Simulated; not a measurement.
# Glassy 61P2O5-28SrO-11Al2O3 (mol %) (97 atoms): from LDA to hybrid functionals, part 2 of 2

Aim: see how levels and forces of glassy 61P2O5-28SrO-11Al2O3 (mol %) (97 atoms) change from semilocal to hybrid functionals, and at what cost.

Kohn-Sham DFT, PBE, PAW (set soft_2), plane waves.

The cell: 22 P, 5 Sr, 4 Al and 66 O. The quench rate of 500 K/ps is orders of magnitude faster than experiment. The network of bonds at the start is that of the classical potential that made the cell. Only the Γ point is sampled, in a cell whose shortest periodic width is 11 Å.

So far. Step 7 (Functional PBEsol): Forces differ from the reference by 84 meV/Å r.m.s., 5.2 % of their size; the pressure by -2.9 GPa and the gap by -0.0082 eV. Step 8 (Functional B3LYP): Forces differ from the reference by 287 meV/Å r.m.s., 18 % of their size; the pressure by -3.8 GPa and the gap by +2.1 eV. It took 5.5 min and 19 cycles; the reference's time can't be set against it, since the two runs asked for unlike analyses.

### 10. The reference in detail

The comparisons rest on this run, so its electronic structure is set out here.

Neighbours are counted within 2.08 Å (O-P), 3.23 Å (O-Sr), 2.38 Å (O-Al).

Length of the force by element and coordination:

```
element  coordination  atoms  mean length of the force (eV/Å)  spread  least  most
     Al           all      4                             1.96   0.431   1.27  2.45
     Al             4      2                             2.30   0.150   2.15  2.45
     Al             5      2                             1.63   0.359   1.27  1.99
      O           all     66                             2.02    1.22  0.209  6.17
      O             1      4                             1.52   0.609  0.766  2.35
      O             2     52                             2.06    1.32  0.209  6.17
      O             3     10                             2.00   0.692  0.725  3.08
      P           all     22                             3.95    1.11   2.34  6.63
      P             4     21                             4.02    1.10   2.34  6.63
      P             5      1                             2.58       0   2.58  2.58
     Sr           all      5                             1.69   0.707  0.901  2.56
     Sr             5      1                             2.47       0   2.47  2.47
     Sr             6      2                             1.73   0.831  0.901  2.56
     Sr             7      2                             1.27   0.261   1.00  1.53
```

Löwdin charges by element and coordination (they lack the spilled electrons, 0.100 e an atom on average):

```
element  coordination  atoms  mean charge (e)  spread   least    most
     Al           all      4             1.34  0.0173    1.33    1.37
     Al             4      2             1.35   0.021    1.33    1.37
     Al             5      2             1.34  0.0104    1.33    1.35
      O           all     66           -0.815   0.093  -0.990  -0.670
      O             1      4           -0.885  0.0564  -0.936  -0.793
      O             2     52           -0.793  0.0883  -0.990  -0.670
      O             3     10           -0.900  0.0587  -0.984  -0.776
      P           all     22             2.23  0.0491    2.12    2.33
      P             4     21             2.24  0.0427    2.18    2.33
      P             5      1             2.12       0    2.12    2.12
     Sr           all      5             1.78  0.0214    1.77    1.82
     Sr             5      1             1.77       0    1.77    1.77
     Sr             6      2             1.77  0.0069    1.77    1.78
     Sr             7      2             1.80  0.0262    1.77    1.82
```

States in the cell by windows of 1 eV, zero at the Fermi level; the larger projections on atomic orbitals stand beside the total:

```
from (eV)  to (eV)  total   O p  P p  O s
      -14      -13   10.7   6.9  2.0  0.8
      -13      -12    8.9   6.1  2.0  0.3
      -12      -11    8.4   5.6  1.9  0.4
      -11      -10    8.1   5.6  1.1  0.4
      -10       -9   12.5   8.7  1.3  1.2
       -9       -8   30.8  23.5  3.0  2.6
       -8       -7   38.4  31.2  2.8  2.5
       -7       -6   45.3  38.2  2.5  2.5
       -6       -5   46.1  40.3  2.1  1.8
       -5       -4   48.7  43.9  1.9  1.3
       -4       -3   55.0  51.1  1.4  0.7
       -3       -2   35.0  32.9  0.8  0.3
       -2       -1   22.2  21.0  0.4  0.2
       -1        0    8.7   8.3  0.1  0.0
        0        1    2.1   1.3  0.1  0.2
        1        2    3.1   0.4  0.6  0.6
        2        3   11.1   1.3  1.9  1.4
        3        4   16.3   1.8  3.5  1.7
        4        5   31.0   3.0  7.2  2.6
```

The curve was stored every 0.100 eV, coarse against its broadening of 0.08 eV, so these counts are rough.

With fixed occupations the program's Fermi level is the highest filled level.

Between -26 and -14 eV lie 176 more states.

The levels nearest the highest filled one (over half full), pooled over k-points and spins:

```
level less the highest filled one (eV)  occupation
                                 -1.15           2
                                -0.925           2
                                -0.865           2
                                -0.808           2
                                -0.309           2
                                     0           2
                                 0.993           0
                                  1.92           0
                                  2.05           0
                                  2.38           0
                                  2.55           0
                                  2.70           0
```

Valence density in the ac plane at fractional y = 0.544, with atoms of P and Sr and O within 0.2 Å of it. It is the smooth field of the valence electrons, not physical close to the nuclei.

Ten steps, logarithmic in the rise over the least value, from '_' (0.0 e/Å³) to '@' (6.4 e/Å³), each cell a mean:
```
--..__....::==**##**++::..______________________..--**######**
::..__....::--==++==--..__________________________..==++**++==
........::======--::......::::..____________________..::----::
--::..::--++++==--....::==**++==::____________________..::----
----::::--==++==::..::==##@@@@**--..__________________..::--==
------------::::....::==##@@@@**--..____________________..::--
::--==++==::..____..::==++****==--....________....________....
::++##%%##==::____..--==++++++==------::..::--====::..______..
--**@@@@%%++::....::==++++======++**++--::==**%%%%++--..____..
--++%%%%##==::__..::--==++======++**++==--++%%@@@@##==..____..
::--==++==::..____..::------::::--====----==##%%%%**--..__....
::::::::......____..::------::............::======--....::::--
++--......::::......::----::..____________............::==****
##==::....::::::::::::::::..________________________..--**%%@@
**==::......::::--====--::..________________________..--**%%%%
++--..______..--++##%%**==..__________________..::----==++****
====::..____..==##@@@@%%++::________________..--++##****++--==
++++--..____..--**%%%%##==::________________::==##@@@@##**====
****==::..____..--====--::..____..::::::....::==##@@@@##++++**
**++==::..______........______::==++**++--....::==****==--==++
==--::..____________________..--**@@@@%%==::....::::::::::::--
::..............::::..______..--##@@@@%%++::..____..--==++==--
--........::::==++==--..____..::==**##++--..____..::++######++
==........::==++####++--..____..::----::..______..==##########
```
Columns run along a (11.1 Å), rows up along c (11.1 Å). Atoms in or near the plane, at fractional coordinates: P at (0.96, 0.28), Sr at (0.91, 0.00), O at (0.83, 0.24), O at (0.32, 0.30), O at (0.76, 0.59), O at (0.58, 0.11), O at (0.10, 0.63).

Electrostatic potential energy in the ac plane at fractional y = 0.544, with atoms of P and Sr and O within 0.2 Å of it. With pseudopotentials it is smooth inside the atoms' cores, unlike the true potential.

Ten even steps from '_' (-41 eV) to '@' (12 eV), each cell a mean:
```
##%%@@@@@@%%**++--==##%%@@@@@@@@@@@@@@@@@@@@@@%%%%##--______::
%%@@@@@@@@%%##****##%%@@@@@@@@@@@@@@@@@@@@@@@@@@%%%%**==--==##
@@@@@@@@@@%%%%%%%%%%@@@@@@@@@@@@@@@@@@@@@@@@@@@@@@%%%%%%%%%%%%
@@@@@@@@@@%%##%%@@@@@@@@@@####@@@@@@@@@@@@@@@@@@@@@@@@@@@@@@@@
@@@@%%%%%%%%%%@@@@@@@@@@++::::**@@@@@@@@@@@@@@@@@@@@@@@@@@@@@@
@@%%%%%%%%@@@@@@@@@@@@@@++..::**@@@@@@@@@@@@@@@@@@@@@@@@@@@@@@
@@%%%%##%%@@@@@@@@@@@@%%##****%%@@@@@@@@@@@@@@@@@@@@@@@@@@@@@@
@@%%++--**@@@@@@@@@@%%**--::==##%%@@@@@@@@@@%%%%%%@@@@@@@@@@@@
@@**..__::%%@@@@@@@@%%++..__::**####%%%%%%%%**----##@@@@@@@@@@
@@##--::++@@@@@@@@@@%%##++==++####**##%%%%##::____==@@@@@@@@@@
@@%%%%%%@@@@@@@@@@@@@@%%%%%%%%%%%%%%%%%%%%##++::--**@@@@@@@@@@
@@%%%%@@@@@@@@@@@@@@@@@@@@@@@@@@@@@@@@%%%%%%%%%%%%@@@@@@@@@@@@
%%@@@@@@@@@@@@@@@@@@@@@@@@@@@@@@@@@@@@@@@@@@@@@@@@@@@@@@@@##**
++@@@@@@@@@@@@@@@@@@@@@@@@@@@@@@@@@@@@@@@@@@@@@@@@@@@@@@**::..
**@@@@@@@@@@@@@@@@%%@@@@@@@@@@@@@@@@@@@@@@@@@@@@@@@@@@@@##--::
++%%@@@@@@@@@@@@%%====##@@@@@@@@@@@@@@@@@@@@@@@@@@@@@@%%++::::
..**%%@@@@@@@@@@++..__==@@@@@@@@@@@@@@@@@@@@@@@@%%******..____
..**%%@@@@@@@@@@##--::**@@@@@@@@@@@@@@@@@@@@@@@@==____--..____
++##@@@@@@@@@@@@@@@@@@@@@@@@@@@@@@@@@@@@@@@@@@@@==....++**----
##%%@@@@@@@@@@@@@@@@@@@@@@@@@@@@@@####%%@@@@@@@@@@####%%%%%%%%
@@@@@@@@@@@@@@@@@@@@@@@@@@@@@@@@**....--%%@@@@@@@@@@@@%%%%%%%%
%%@@@@@@@@@@@@@@@@@@@@@@@@@@@@@@++..__--%%@@@@@@@@%%##******##
##%%@@@@@@@@%%%%##%%%%@@@@@@@@@@%%**++##@@@@@@@@%%##==..__..==
**%%@@@@@@%%##**====##%%@@@@@@@@@@@@@@@@@@@@@@%%%%##::______..
```
Columns run along a (11.1 Å; values clipped at the 3rd and 97th percentile), rows up along c (11.1 Å). Atoms in or near the plane, at fractional coordinates: P at (0.96, 0.28), Sr at (0.91, 0.00), O at (0.83, 0.24), O at (0.32, 0.30), O at (0.76, 0.59), O at (0.58, 0.11), O at (0.10, 0.63).

Mean Löwdin charges: Al +1.34, O -0.81, P +2.23, Sr +1.78 e (they miss 1.7 % of the electrons, so they add up to more than the cell's charge).

### 11. Local order

Bonds and neighbours are counted at the geometry of the runs.

Density 2.78 g/cm³, 14.07 Å³ an atom.

Pair distribution functions g(r), in bins of 0.2 Å:

```
r (Å)  total   O-O    O-P  O-Sr  O-Al   P-P  P-Sr
 1.40   0.95  0.00   3.10  0.00  0.00  0.00  0.00
 1.60   3.36  0.00  10.75  0.00  0.73  0.00  0.00
 1.80   0.54  0.00   0.25  0.00  8.29  0.00  0.00
 2.00   0.12  0.00   0.00  0.00  2.11  0.00  0.00
 2.20   0.00  0.00   0.00  0.00  0.00  0.00  0.00
 2.40   1.56  3.08   0.00  1.89  0.00  0.00  0.00
 2.60   1.41  2.60   0.06  2.65  0.00  0.00  0.00
 2.80   0.49  0.77   0.05  1.67  0.00  0.00  0.00
 3.00   0.94  1.22   0.25  0.92  0.00  3.64  0.00
 3.20   0.76  0.71   0.58  0.00  0.38  2.05  0.96
 3.40   0.70  0.61   0.98  0.15  0.69  0.00  0.41
 3.60   1.11  0.79   1.72  1.27  1.43  0.17  1.50
 3.80   1.19  0.71   1.81  0.92  1.70  0.78  3.77
 4.00   1.17  0.83   1.69  0.72  1.79  0.57  2.44
 4.20   1.11  0.82   1.44  1.11  2.33  0.89  1.10
 4.40   0.98  1.00   0.78  0.84  0.96  1.75  1.78
 4.60   1.00  1.17   0.63  1.79  0.20  1.59  0.69
 4.80   1.16  1.48   0.75  1.64  0.62  1.26  0.21
 5.00   1.02  1.19   0.76  1.11  0.90  1.17  1.40
 5.20   0.99  1.09   0.81  1.04  0.53  1.00  1.29
 5.40   1.00  1.00   0.96  0.96  1.27  1.16  0.84
```

Bonds by pair of elements; cutoffs follow the first minimum of g(r), held within bounds set by covalent radii, and pairs that aren't listed don't count as bonded:

```
pair A-B  cutoff (Å)  bonds  mean length (Å)  spread (Å)  shortest (Å)  B about A  A about B
     O-P        2.08     89             1.54        0.05          1.46       1.35       4.04
    O-Sr        3.23     31             2.69       0.184          2.42       0.47        6.2
    O-Al        2.38     18             1.83       0.097          1.67      0.273        4.5
```

How many atoms have how many bonded neighbours:

```
element  mean  1   2   3   4  5  6  7
     Al   4.5  0   0   0   2  2  0  0
      O  2.09  4  52  10   0  0  0  0
      P  4.04  0   0   0  21  1  0  0
     Sr   6.2  0   0   0   0  1  2  2
```

Oxygen atoms by the number of network formers (Si, P, Ge, B, Al, As, Ga) bound to them:

```
network formers bound to O  O atoms  per cent
                         0        0         0
                         1       25      37.9
                         2       41      62.1
```

Network units: each former by its oxygen neighbours and how many of them bridge to another former:

```
former  O neighbours  bridging O  atoms
     P             4           2      7
     P             4           3     10
     P             4           4      4
     P             5           4      1
    Al             4           4      2
    Al             5           5      2
```

Rings of the network by King's shortest-path rule, up to 12 atoms, one path for each pair of neighbours; H, halogens, alkali and alkaline-earth atoms are left out, and the last column divides by all other atoms, bonded or not:

```
ring size (atoms)  rings  per network atom
                8      2             0.022
               10      2             0.022
               12      2             0.022
```

For some of the pairs, g(r) has its first main peak near 2.5 Å (O-O), 1.5 Å (O-P), 2.6 Å (O-Sr), 1.8 Å (O-Al) and 3.1 Å (P-P). Counting bonds as in the table, 50 % of Al atoms have 4 and as many 5, 79 % of O atoms have 2, 95 % of P atoms have 4 and 40 % of Sr atoms have 6 and as many 7 bonded neighbours. 62 % of the oxygens bridge two formers (P and Al) and 38 % are non-bridging. The commonest P unit has 4 oxygens, 3 of them shared with other formers (10 of 22 atoms). Rings of 8, 10 and 12 atoms are the most common (33 % each of those counted); sizes run from 8 to 12, where the search stops.

A closer look about O76, which has 3 bonded neighbours where the commonest count for O is 2: 11 atoms, nearest first, numbered in the order of the input, with positions taken from that point.

```
atom      x      y      z  distance (Å)  bonds  Löwdin charge (e)     Fx     Fy  Fz (eV/Å)
 O76   0.00   0.00   0.00          0.00      3              -0.78   1.40   0.83      -0.87
 P20  -1.23  -0.58   0.65          1.50      4               2.22  -2.39   0.29       1.46
Al30   1.03   1.47  -0.30          1.82      4               1.33   1.67   0.01       1.79
 O66  -2.18  -0.72  -0.62          2.38      2              -0.76  -0.55  -0.44      -1.99
 O69  -2.03   0.60   1.41          2.54      2              -0.76   0.76  -3.32       0.52
 O41   0.50  -0.48   2.55          2.64      1              -0.79   1.18  -1.15       0.77
 O65  -1.45  -1.91   1.32          2.73      3              -0.88   0.56   0.20       0.41
 O42   2.51   0.96  -1.04          2.88      3              -0.94  -2.04   0.21      -0.08
 O72   1.41   2.26   1.25          2.94      2              -0.75  -0.65   0.38      -0.18
Sr24   0.57   0.23  -2.94          3.00      7               1.82   0.52  -1.34      -0.52
 O55   0.39   2.68  -1.35          3.02      3              -0.86  -0.85  -2.72      -0.98
```

The column of bonds counts only the pairs O-P within 2.08 Å, O-Sr within 3.23 Å, O-Al within 2.38 Å; other neighbours, such as metal atoms beside each other in a compound, aren't counted, and periodic images can show an atom twice.

### 12. Summary of results

```yaml
free_energy_per_atom: -762.7657 eV/atom
pressure: 2.499 GPa
r_m_s_force_component: 1.627 eV/Å
spacing_of_highest_filled_and_lowest_empty_level: 0.9929 eV
wall_time_of_the_7_dft_runs: 19 min
```

In words: In order of size, the gap is 0.985 eV (PBEsol), 0.993 eV (PBE), 1.00 eV (LDA), 1.64 eV (r2SCAN), 2.73 eV (HSE06), 3.06 eV (B3LYP) and 3.51 eV (PBE0). Among the changes of functional, dispersion, potentials or spin set against this reference, functional PBE0 moves the forces most, by 337 meV/Å r.m.s. (21 %). The gap changes by +1.74 eV with HSE06.

Filled and empty levels are parted by 0.993 eV (at Γ alone); a semilocal functional tends to put such gaps too low. In a disordered cell it changes from sample to sample, and tail or defect levels can set it. Counting bonds as in the table, 50 % of Al atoms have 4 and as many 5, 79 % of O atoms have 2, 95 % of P atoms have 4 and 40 % of Sr atoms have 6 and as many 7 bonded neighbours. 62 % of the oxygens bridge two formers (P and Al) and 38 % are non-bridging.

Caveats: The force components of 1.6 eV/Å r.m.s. hold both thermal displacement and the mismatch between the potential that made the cell and DFT. The pressure of 2.5 GPa is that of one thermal frame, in which the classical model's bond lengths enter as well as the volume, without the kinetic term.

Measured cost of this study's runs, whether or not they are used above (SCF and DOS, Sr5Al4P22O66, 97 atoms, k-mesh 1×1×1), all on 4 threads of Arm Neoverse V1, shared host:

| level | cutoff | wall time |
| --- | --- | --- |
| PBE | 420 eV | 27 s |
| HSE06 | 420 eV | 5.7 min |
| r2SCAN | 500 eV | 62 s |
| LDA | 420 eV | 28 s |
| PBE0 | 420 eV | 5.8 min |
| PBEsol | 420 eV | 27 s |
| B3LYP | 420 eV | 5.5 min |

[Logs are printed without paths, hosts, clocks, repeated set-up lines and the standing remarks that a program may print on its own settings, such as how far it seeks lower states.]

[Hosts, paths, dates, database ids (printed as entryN), source tags and the programs' standing remarks are cut or masked in the printed files.]
